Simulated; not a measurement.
Entries from a set of simulations; values are calculated unless marked as measured.

**GaH3 (model cell, started as ReO3 type): relaxing the cell for a phonon run**

Symmetry: Pm-3m, No. 221, cubic system. The conventional cell has a = 3.438 Å, b = 3.438 Å, c = 3.438 Å, α = 90.00°, β = 90.00°, γ = 90.00°. Nearest to Ga lie 6 H at 1.72 Å. H has 2 Ga at 1.72 Å nearest. Farther neighbours are not listed.

```
Ga H
1.0
     3.43751    0.00000    0.00000
     0.00000    3.43751    0.00000
     0.00000    0.00000    3.43751
Ga H
1 3
Direct
  0.00000 0.00000 0.00000
  0.50000 0.00000 0.00000
  0.00000 0.50000 0.00000
  0.00000 0.00000 0.50000
```

| Item | Value |
| --- | --- |
| method | DFT LDA, scalar-relativistic, plane waves, PAW |
| program | unnamed code |
| settings of one run | cutoff 420 eV, 10×10×10 k-mesh, Methfessel-Paxton occupations, smearing width 0.15 eV |
| cost | 4 runs, 4.9 s in all on 4 threads of Arm Neoverse V2, shared host (the runs of this entry) |
| notes | The structure was built from a prototype and need not be the compound’s stable phase. The starting cell was built on a prototype and not taken from a measurement, so the phase need not exist. |
| space group after relaxation (within 0.01 Å) | Pm-3m |
| lattice constant a | 3.438 Å |
| lattice constant b | 3.438 Å |
| lattice constant c | 3.438 Å |
| volume per atom | 10.2 Å³ |

The forces vanish by symmetry and the pressure is 0.006 GPa, within the tolerances set. The cell now holds 10.15 Å³/atom. The relaxation keeps the symmetry of its start, so it says nothing on stability against lower symmetry.

[Logs are printed without paths, hosts, clocks, repeated set-up lines and the standing remarks that a program may print on its own settings, such as how far it seeks lower states.]

[Hosts, paths, dates, database ids (printed as entryN), source tags and the programs' standing remarks are cut or masked in the printed files.]
